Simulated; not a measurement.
**Decaying states in the gap of LiAgBrF**

Wanted: the relaxed cell of LiAgBrF, its band edges and its decay constants. It is built by putting Br for part of the F in the LiAgF2 structure of space group R-3m, with the volume rescaled by atomic radii. The parent structure comes from the Materials Project.

Main program and level: unnamed code; r2SCAN DFT, plane waves, PAW files, in the first sound run; inputs show where later runs differ.

The structure was built from a prototype and need not be the compound's stable phase.

**1. The structure**

Symmetry: R3m, No. 160, trigonal system. Conventional cell: a = 3.312 Å, b = 3.312 Å, c = 20.524 Å, α = 90.00°, β = 90.00°, γ = 120.00°. Nearest to Li lie 3 Br at 2.24 Å and 3 F at 2.24 Å. Nearest to Ag lie 1 Br at 2.26 Å and 1 F at 2.26 Å. Nearest to Br lie 3 Li at 2.24 Å and 1 Ag at 2.26 Å. Nearest to F lie 3 Li at 2.24 Å and 1 Ag at 2.26 Å. It derives from LiAgF2. Br for part of the F in the LiAgF2 structure of space group R-3m. Farther neighbours and most contacts between anions are not listed.

**2. Cell and atoms at rest**

The substituted atoms don't fit the parent's cell, so cell and atoms relax together. A small smearing keeps the run stable in case the gap closes on the way.

Input file input.yaml:

```yaml
crystal:
  lattice:
    - [1.6560812276, 0.9561389426, 6.8411774517]
    - [-1.6560812276, 0.9561389426, 6.8411774517]
    - [0.0, -1.9122778851, 6.8411774517]
  atoms:
    - { symbol: Li, position: [0.5, 0.5, 0.5] }
    - { symbol: Ag, position: [0.0, 0.0, 0.0] }
    - { symbol: Br, position: [0.11017, 0.11017, 0.11017] }
    - { symbol: F, position: [0.88983, 0.88983, 0.88983] }
kpoints:
  mp_grid: { grid: [8, 8, 8] }
scf:
  occupations: { method: gaussian, width: 0.03 }
hamiltonian:
  xc: r2scan
output:
  forces: true
  stress: true
relax:
  f_tol: 0.02
  max_steps: 60
  cell: {}
```

On the command line:

```sh
$ dft run input.yaml --threads 2 --pin off --max-ram 4096MiB --backend cpu --events-out ev --progress --plain --runs-dir out
```

Numbers of over 12 decimals in the logs are rounded to 6 here.

The log of the run:

```text
basis.fft_grid_basis auto: the FFT boxes are laid along the combinations [[1, 0, -1], [0, 1, -1], [0, 0, 1]] of the cell's own vectors, 3.312, 3.312 and 7.103 Å long. The dense box has 25×25×54 points. Along the cell's own vectors, as sized, it would have 54×54×54, 4.67 times as many. Of the 6 symmetry operations that the crystal satisfies within crystal.symmetry.tolerance (time reversal apart; of a slab, those that  [...]
Engine: dft, x86_64-unknown-linux-gnu
Pseudopotentials: kind: paw
Pseudopotential: Li, paw, valence charge 3, recommended cutoff 500 eV (meta_gga), Li.paw
Pseudopotential: Ag, paw, valence charge 19, recommended cutoff 500 eV (meta_gga), Ag.paw
Pseudopotential: Br, paw, valence charge 7, recommended cutoff 500 eV (meta_gga), Br.paw
Pseudopotential: F, paw, valence charge 7, recommended cutoff 500 eV (meta_gga), F.paw
Functional definition: r2SCAN
  parameter k0 = 0.174
  parameter k1 = 0.065
  parameter a1 = 4.9479
  exchange = r2scan_x(k0 = k0, k1 = k1, a1 = a1)
  correlation = r2scan_c
Crystal: 4 atoms, lattice volume = 64.996 Å³
Basis set: ecut = 500 eV, 1645 PW (Γ), FFT grids on a1−a3, a2−a3, a3, exchange–correlation on 100×100×216 points (64 copies of the dense FFT grid, shifted against one another)
Bands: 22, of which v1, the nominal top of the filled ones, is band 18 counted from 1 (17 counted from 0)
Symmetry: 6 space group operations
Space group: R3m (ITA 160), of the structure as read, at distance tolerance 4.0e-5 Å
k-points: 65 of 512 (time reversal used)
Non-local potential: Li, projectors of the file, l = 0: 3, l = 1: 2, l = 2: 1
Non-local potential: Ag, projectors of the file, l = 0: 3, l = 1: 2, l = 2: 2, l = 3: 1
Non-local potential: Br, projectors of the file, l = 0: 2, l = 1: 2, l = 2: 2
Non-local potential: F, projectors of the file, l = 0: 2, l = 1: 2, l = 2: 1
PAW form: soft (Blöchl's): semilocal exchange-correlation on the pseudo side does not see the compensation charge
PAW frozen core: Ag, regenerated for the run's functional (the file was generated under x = pbe(κ = 0.804, μ = 0.219515), c = pbe(β = 0.066725))
PAW frozen core: Br, regenerated for the run's functional (the file was generated under x = pbe(κ = 0.804, μ = 0.219515), c = pbe(β = 0.066725))
PAW frozen core: F, regenerated for the run's functional (the file was generated under x = pbe(κ = 0.804, μ = 0.219515), c = pbe(β = 0.066725))
PAW one-centre angular grid: Li, 302 points (default); XC on 327 of its mesh's 2665 points in the sphere
PAW one-centre angular grid: Ag, 590 points (default); XC on 160 Gauss nodes
PAW one-centre angular grid: Br, 302 points (default); XC on 160 Gauss nodes
PAW one-centre angular grid: F, 302 points (default); XC on 160 Gauss nodes
Initial density: superposition of atomic densities (neutral atoms: chi_scale 0, normalization atom), corrected by the library's trained network
Initial wavefunctions: pseudopotential atomic-orbital guess
Functional: x = r2scan, c = r2scan; τ floored in thin density (d = 2e-4 eV/Å³)
SCF iter   1: F=—  HF=-11413.489217 eV  |F-HF|=—  |Δ(HF+E_count)|=         —  Δρ=8.47e-3  dr2=4.69e-2  dr2_τ=4.58e-2  ethr=1.77e-3  ⟨swp⟩=6.8  Hψ=7216  notcnv=0
preconditioner: auto → none  [insulator: Δε(μ)=1.497 eV  Ē_g=12.967 eV  σ=0.030 eV  W_gap=1.00  n_scr=16 (ndim 8)  ℏωp=23.5 eV  f_vac=0.055  D(μ)=0.00/eV (n_scr^D=0)  ε∞_Penn≈4.3]
SCF iter   2: F=—  HF=-11413.541034 eV  |F-HF|=—  |Δ(HF+E_count)|=   5.18e-2  Δρ=5.29e-3  dr2=9.24e-3  dr2_τ=1.70e-3  ethr=1.30e-4  ⟨swp⟩=2.9  Hψ=3164  notcnv=0
SCF iter   3: F=—  HF=-11413.539599 eV  |F-HF|=—  |Δ(HF+E_count)|=   1.44e-3  Δρ=2.11e-3  dr2=1.66e-3  dr2_τ=1.74e-4  ethr=2.57e-5  ⟨swp⟩=2.0  Hψ=2535  notcnv=0
SCF iter   4: F=—  HF=-11413.539713 eV  |F-HF|=—  |Δ(HF+E_count)|=   1.14e-4  Δρ=1.04e-3  dr2=5.48e-4  dr2_τ=4.75e-5  ethr=4.60e-6  ⟨swp⟩=2.1  Hψ=2381  notcnv=0
SCF iter   5: F=—  HF=-11413.539637 eV  |F-HF|=—  |Δ(HF+E_count)|=   7.62e-5  Δρ=2.01e-4  dr2=1.37e-5  dr2_τ=2.43e-6  ethr=1.52e-6  ⟨swp⟩=2.0  Hψ=2047  notcnv=0
SCF iter   6: F=—  HF=-11413.539625 eV  |F-HF|=—  |Δ(HF+E_count)|=   1.22e-5  Δρ=6.47e-5  dr2=1.43e-6  dr2_τ=2.20e-7  ethr=3.79e-8  ⟨swp⟩=2.0  Hψ=2194  notcnv=0
SCF iter   7: F=—  HF=-11413.539625 eV  |F-HF|=—  |Δ(HF+E_count)|=   3.90e-7  Δρ=1.85e-5  dr2=1.30e-7  dr2_τ=1.49e-8  ethr=3.97e-9  ⟨swp⟩=2.0  Hψ=2208  notcnv=0
SCF iter   8: F=-11413.539625 eV  HF=-11413.539625 eV  |F-HF|=2.61e-9  |Δ(HF+E_count)|=   6.37e-8  Δρ=3.93e-6  dr2=4.81e-9  dr2_τ=9.97e-10  ethr=2.78e-10  ⟨swp⟩=4.1  Hψ=4819  notcnv=0
SCF 1 converged in 8 iterations: F = -11413.539625 eV  dr2 = 4.81e-9
  greatest PAW one-centre occupation: 1.001 electrons in one spin orbital (limit 2), on the Ag atom at site 1 (counted from 0), in its partial waves of l = 1
relax step   1: F+E_penalty+E_count = -11413.53962546 eV  Δ(F+E_penalty+E_count) = +0.000e0 eV  max|allowed force component| = 3.685e0 eV/Å  Δτ_max = 0.0000 Å  P = +10.901 GPa  Ω = 64.996 Å³  (8 SCF iters, dr2 threshold 1.00e-7 eV, accepted)
Crystal: 4 atoms, lattice volume = 71.204 Å³
Basis set: ecut = 500 eV, 1789 PW (Γ), FFT grids on a1−a3, a2−a3, a3, exchange–correlation on 100×100×216 points (64 copies of the dense FFT grid, shifted against one another)
Initial density: handed on by an earlier stage of this run
Initial wavefunctions: those handed on with the density
iter 1 solved again at ethr=2.25e-3 eV; its pass at ethr=3.10e-3 eV (dr2=8.08e-1 eV) is discarded
SCF iter   1: F=—  HF=-11413.495851 eV  |F-HF|=—  |Δ(HF+E_count)|=         —  Δρ=3.03e-2  dr2=8.14e-1  dr2_τ=4.45e0  ethr=2.25e-3  ⟨swp⟩=1.0  Hψ=8523  notcnv=0
automatic band count: iteration 1 solves 21 bands in place of 22: the levels show a gap, and the empty bands left out lie too high to hold charge; the band table lists the bands solved (type scf.n_extra_bands for more)
preconditioner: auto → Resta (q_TF=auto, 2.435 Å⁻¹)  ε∞=5.5  [insulator: Δε(μ)=1.165 eV  Ē_g=10.178 eV  σ=0.030 eV  W_gap=1.00  n_scr=22 (ndim 8)  ℏωp=21.6 eV  f_vac=0.053  D(μ)=0.00/eV (n_scr^D=0)  ε∞_Penn≈5.5]
SCF iter   2: F=—  HF=-11414.357027 eV  |F-HF|=—  |Δ(HF+E_count)|=   8.61e-1  Δρ=1.17e-2  dr2=9.08e-2  dr2_τ=1.01e-2  ethr=2.25e-3  ⟨swp⟩=3.0  Hψ=2460  notcnv=0
SCF iter   3: F=—  HF=-11414.347490 eV  |F-HF|=—  |Δ(HF+E_count)|=   9.54e-3  Δρ=4.26e-3  dr2=1.38e-2  dr2_τ=1.56e-3  ethr=2.52e-4  ⟨swp⟩=2.1  Hψ=2792  notcnv=0
SCF iter   4: F=—  HF=-11414.347848 eV  |F-HF|=—  |Δ(HF+E_count)|=   3.58e-4  Δρ=1.99e-3  dr2=2.94e-3  dr2_τ=1.09e-4  ethr=3.83e-5  ⟨swp⟩=2.3  Hψ=2275  notcnv=0
[...]
SCF iter   3: F=—  HF=-11414.487770 eV  |F-HF|=—  |Δ(HF+E_count)|=   1.02e-3  Δρ=2.31e-3  dr2=3.40e-3  dr2_τ=3.13e-4  ethr=3.93e-5  ⟨swp⟩=2.0  Hψ=2795  notcnv=0
SCF iter   4: F=—  HF=-11414.487516 eV  |F-HF|=—  |Δ(HF+E_count)|=   2.54e-4  Δρ=7.48e-4  dr2=5.36e-4  dr2_τ=2.17e-5  ethr=9.43e-6  ⟨swp⟩=2.0  Hψ=2159  notcnv=0
SCF iter   5: F=—  HF=-11414.487474 eV  |F-HF|=—  |Δ(HF+E_count)|=   4.23e-5  Δρ=2.34e-4  dr2=5.99e-5  dr2_τ=3.84e-6  ethr=1.49e-6  ⟨swp⟩=2.3  Hψ=2293  notcnv=0
SCF iter   6: F=—  HF=-11414.487470 eV  |F-HF|=—  |Δ(HF+E_count)|=   4.06e-6  Δρ=8.42e-5  dr2=8.07e-6  dr2_τ=3.65e-7  ethr=1.66e-7  ⟨swp⟩=2.5  Hψ=2146  notcnv=0
SCF iter   7: F=—  HF=-11414.487471 eV  |F-HF|=—  |Δ(HF+E_count)|=   1.10e-6  Δρ=4.60e-5  dr2=1.27e-6  dr2_τ=7.76e-8  ethr=2.24e-8  ⟨swp⟩=2.0  Hψ=2271  notcnv=0
SCF iter   8: F=-11414.487471 eV  HF=-11414.487471 eV  |F-HF|=5.61e-9  |Δ(HF+E_count)|=   1.75e-7  Δρ=1.62e-5  dr2=1.86e-7  dr2_τ=1.44e-8  ethr=1.11e-9  ⟨swp⟩=5.0  Hψ=5731  notcnv=0
SCF 3 converged in 8 iterations: F = -11414.487471 eV  dr2 = 1.86e-7
relax step   3: F+E_penalty+E_count = -11414.48747095 eV  Δ(F+E_penalty+E_count) = -1.400e-1 eV  max|allowed force component| = 5.330e-1 eV/Å  Δτ_max = 0.0891 Å  P = +1.472 GPa  Ω = 74.776 Å³  energy of the carried Pulay correction = -3.424e-3 eV  (8 SCF iters, dr2 threshold 4.00e-7 eV, accepted)
[...]
relax step   4: F+E_penalty+E_count = -11414.52423367 eV  Δ(F+E_penalty+E_count) = -3.676e-2 eV  max|allowed force component| = 1.891e-1 eV/Å  Δτ_max = 0.0483 Å  P = -0.090 GPa  Ω = 77.444 Å³  energy of the carried Pulay correction = -4.277e-3 eV  (8 SCF iters, dr2 threshold 4.00e-7 eV, accepted)
[...]
relax step   5: F+E_penalty+E_count = -11414.53081223 eV  Δ(F+E_penalty+E_count) = -6.579e-3 eV  max|allowed force component| = 6.093e-2 eV/Å  Δτ_max = 0.0392 Å  P = -0.242 GPa  Ω = 77.524 Å³  energy of the carried Pulay correction = -4.302e-3 eV  (7 SCF iters, dr2 threshold 4.00e-7 eV, accepted)
[...]
relax step   6: F+E_penalty+E_count = -11414.53264855 eV  Δ(F+E_penalty+E_count) = -1.836e-3 eV  max|allowed force component| = 2.586e-2 eV/Å  Δτ_max = 0.0210 Å  P = +0.062 GPa  Ω = 76.558 Å³  energy of the carried Pulay correction = -3.997e-3 eV  (6 SCF iters, dr2 threshold 2.32e-7 eV, accepted)
[...]
relax step   7: F+E_penalty+E_count = -11414.53266260 eV  Δ(F+E_penalty+E_count) = -1.406e-5 eV  max|allowed force component| = 1.354e-2 eV/Å  Δτ_max = 0.0020 Å  P = -0.022 GPa  Ω = 76.680 Å³  energy of the carried Pulay correction = -4.036e-3 eV  (6 SCF iters, dr2 threshold 4.18e-8 eV, accepted)
[...]
relax step   8: F+E_penalty+E_count = -11414.53267590 eV  Δ(F+E_penalty+E_count) = -1.330e-5 eV  max|allowed force component| = 2.031e-3 eV/Å  Δτ_max = 0.0006 Å  P = -0.001 GPa  Ω = 76.668 Å³  energy of the carried Pulay correction = -4.032e-3 eV  (4 SCF iters, dr2 threshold 1.14e-8 eV, accepted)
Basis set: ecut = 500 eV, 1951 PW (Γ), FFT grids on a1−a3, a2−a3, a3, exchange–correlation on 108×108×216 points (64 copies of the dense FFT grid, shifted against one another)
Initial wavefunctions: pseudopotential atomic-orbital guess (no wavefunctions were taken with the density)
iter 1 solved again at ethr=3.92e-7 eV; its pass at ethr=3.10e-3 eV (dr2=1.41e-4 eV) is discarded
SCF iter   1: F=—  HF=-11414.535797 eV  |F-HF|=—  |Δ(HF+E_count)|=         —  Δρ=5.07e-4  dr2=1.59e-5  dr2_τ=8.61e-5  ethr=3.92e-7  ⟨swp⟩=3.5  Hψ=10557  notcnv=0
preconditioner: auto → Resta (q_TF=auto, 2.405 Å⁻¹)  ε∞=4.7  [insulator: Δε(μ)=1.168 eV  Ē_g=10.770 eV  σ=0.030 eV  W_gap=1.00  n_scr=22 (ndim 8)  ℏωp=20.8 eV  f_vac=0.058  D(μ)=0.00/eV (n_scr^D=0)  ε∞_Penn≈4.7]
SCF iter   2: F=—  HF=-11414.536671 eV  |F-HF|=—  |Δ(HF+E_count)|=   8.74e-4  Δρ=2.55e-4  dr2=3.85e-6  dr2_τ=2.92e-5  ethr=4.41e-8  ⟨swp⟩=2.0  Hψ=2340  notcnv=0
SCF iter   3: F=—  HF=-11414.536791 eV  |F-HF|=—  |Δ(HF+E_count)|=   1.20e-4  Δρ=4.66e-5  dr2=3.74e-7  dr2_τ=6.38e-7  ethr=1.07e-8  ⟨swp⟩=2.0  Hψ=2340  notcnv=0
SCF iter   4: F=—  HF=-11414.536797 eV  |F-HF|=—  |Δ(HF+E_count)|=   6.61e-6  Δρ=5.08e-6  dr2=1.02e-8  dr2_τ=3.79e-9  ethr=1.04e-9  ⟨swp⟩=2.0  Hψ=2466  notcnv=0
SCF iter   5: F=—  HF=-11414.536797 eV  |F-HF|=—  |Δ(HF+E_count)|=   3.32e-9  Δρ=2.26e-6  dr2=2.80e-9  dr2_τ=7.37e-10  ethr=2.82e-11  ⟨swp⟩=2.0  Hψ=2275  notcnv=0
SCF iter   6: F=—  HF=-11414.536797 eV  |F-HF|=—  |Δ(HF+E_count)|=  8.40e-10  Δρ=5.75e-7  dr2=3.48e-10  dr2_τ=1.92e-11  ethr=7.79e-12  ⟨swp⟩=2.0  Hψ=2210  notcnv=0
SCF iter   7: F=-11414.536797 eV  HF=-11414.536797 eV  |F-HF|=3.64e-12  |Δ(HF+E_count)|=  4.00e-11  Δρ=1.49e-7  dr2=3.57e-11  dr2_τ=2.90e-12  ethr=1.00e-12  ⟨swp⟩=3.8  Hψ=5801  notcnv=0
SCF 9 converged in 7 iterations: F = -11414.536797 eV  dr2 = 3.57e-11
relax step   9: F+E_penalty+E_count = -11414.53679716 eV  Δ(F+E_penalty+E_count) = -4.121e-3 eV  max|allowed force component| = 1.789e-3 eV/Å  Δτ_max = 0.0000 Å  P = +0.015 GPa  Ω = 76.668 Å³  stress off target by 2.26e-2 GPa  SCF on the basis re-selected at this cell (its energy is not comparable with the rows above)  (7 SCF iters)
basis re-selected at this cell: Δ(F+E_penalty+E_count) = -4.121e-3 eV, ΔP = +0.016 GPa vs the last step (what re-selecting the basis moved, of the pressure what is left beyond the Pulay correction that the steps carried, after the strain that the cell walked since its last selection, with what the two solves' SCF thresholds leave and, on support functions, any second-order correction that the steps lacked; it is no measure of the basis error at this ecutwfc). The dense FFT grid was sized anew with the basis: this SCF ran on 27×27×54 points, the steps before it on 25×25×54, so part of this shift can come from that change (see relax.cell in the input reference). [rest of the remark cut]
SCF converged after 7 iterations
Free energy (F): -11414.536797 eV
Harris-Foulkes:  -11414.536797 eV  (|F-HF|=3.64e-12)
Internal energy: -11414.536797 eV  (E = F + TS)
E sigma→0 (E₀):  -11414.536797 eV
Fermi energy:    5.522102 eV
--- Per-component energies (eV) ---
  E_band       = -592.855362
  E_kinetic    = 892.249743
  E_local      = -4704.793298  (includes V_loc(G=0)·N_el)
  E_nonlocal   = 193.195103
  E_hartree    = 2012.672355
  E_xc         = -518.110272
  E_vxc        = -507.723202  (∫ρ·V_xc dr)
  E_paw        = -6418.843002  (= ΣΔE_a)
  E_vpaw       = -525.536306  (= ΣTr[D̂ρ^β])
  E_aug_tail   = 0.001054  (compensation charges beyond the density's cutoff)
  E_vtau       = 34.406989  (kinetic-family band-sum trace: ∫τ·v_τ [+ j·A + Jᵃ·Aᵃ] dr)
  E_ewald      = -2870.209585
  E_core_change = -0.698896  (= ΣΔE_core)
  E_smearing   = -0.000000  (= −TS)
  E_closure    = 0.000000  (closes the sum)
  Σ components = -11414.536797   (vs F -11414.536797, Δ=0.00e0)
--- Forces (eV/Å), atoms counted from 1 ---
  atom   1  Li     0.00000000     0.00000000     0.00028204
  atom   2  Ag     0.00000000    -0.00000000    -0.00184888
  atom   3  Br    -0.00000000     0.00000000     0.00095063
  atom   4  F      0.00000000     0.00000000     0.00037835
  max |Σ_I F_I| component: 2.38e-4 eV/Å
--- Stress (GPa, compression-positive) ---
        0.022644       0.000000       0.000000
        0.000000       0.022644      -0.000000
        0.000000      -0.000000      -0.000044
  P = ⅓ Tr σ = 0.0151 GPa (0.151 kbar)
--- Relaxed structure (8 steps of the walk, 8 accepted, 1 SCFs on fresh bases) ---
  F+E_penalty+E_count = -11414.53679716 eV   max|allowed force component| = 1.789e-3 eV/Å   (the final SCF, on the basis selected at the relaxed cell)
  cell:  # Å, volume = 76.6676 Å³
    - [1.772530, 1.023371, 7.044241]
    - [-1.772530, 1.023371, 7.044241]
    - [0, -2.046741, 7.044241]
  atoms:
    - { symbol: Li, position: [0.516378, 0.516378, 0.516378] }
    - { symbol: Ag, position: [-0.010603, -0.010603, -0.010603] }
    - { symbol: Br, position: [0.103983, 0.103983, 0.103983] }
    - { symbol: F, position: [0.890242, 0.890242, 0.890242] }
```

It took 57 s on 2 threads of Intel Xeon Platinum 8488C (Sapphire Rapids), shared host; peak memory 0.64 GiB.

Step by step:

```
step  energy less that of the first step (eV)  largest force component (eV/Å)  pressure (GPa)  volume (Å³)
   1                                   0.0000                          3.6847           10.90        65.00
   2                                  -0.8078                          0.8862            3.71        71.20
   3                                  -0.9478                          0.5330            1.47        74.78
   4                                  -0.9846                          0.1891           -0.09        77.44
   5                                  -0.9912                          0.0609           -0.24        77.52
   6                                  -0.9930                          0.0259            0.06        76.56
   7                                  -0.9930                          0.0135           -0.02        76.68
   8                                  -0.9931                          0.0020            0.00        76.67
  9*                                  -0.9972                          0.0018            0.02        76.67
```

Relaxation steps marked * repeat the geometry before them on a plane-wave basis chosen anew for their cell, so energy and pressure can jump there.

Forces are held to the 6 operations that the run works with; a distortion that breaks them can't arise in this run.

```
conventional cell, symmetrised  before   after   change
                         a (Å)   3.312   3.545   +7.0 %
                         b (Å)   3.312   3.545   +7.0 %
                         c (Å)  20.524  21.133   +3.0 %
              volume (Å³/atom)   16.25   19.17  +18.0 %
```

The atoms that moved most (Å, as changes of fractional coordinates times the final cell):

```
atom     dx     dy      dz  length
 Li1  0.000  0.000   0.346   0.346
 Ag2  0.000  0.000  -0.224   0.224
 Br3  0.000  0.000  -0.131   0.131
  F4  0.000  0.000   0.009   0.009
```

The relaxed structure:

```cif
data_structure
_symmetry_space_group_name_H-M 'P 1'
_symmetry_Int_Tables_number 1
_cell_length_a 7.3356
_cell_length_b 7.3356
_cell_length_c 7.3356
_cell_angle_alpha 27.966
_cell_angle_beta 27.966
_cell_angle_gamma 27.966
_cell_volume 76.67
loop_
_atom_site_label
_atom_site_type_symbol
_atom_site_fract_x
_atom_site_fract_y
_atom_site_fract_z
_atom_site_occupancy
Li1 Li 0.51638 0.51638 0.51638 1
Ag2 Ag 0.98940 0.98940 0.98940 1
Br3 Br 0.10398 0.10398 0.10398 1
F4 F 0.89024 0.89024 0.89024 1
```

Numbers from this step:

- free energy: -11414.5368 eV
- Fermi energy: 5.522 eV
- pressure: 0.01508 GPa

The largest force component on a free atom ends at 0.0018 eV/Å.

[end of part 1 of 4]

[Logs are printed without paths, hosts, clocks, repeated set-up lines and the standing remarks that a program may print on its own settings, such as how far it seeks lower states.]

[Hosts, paths, dates, database ids (printed as entryN), source tags and the programs' standing remarks are cut or masked in the printed files.]
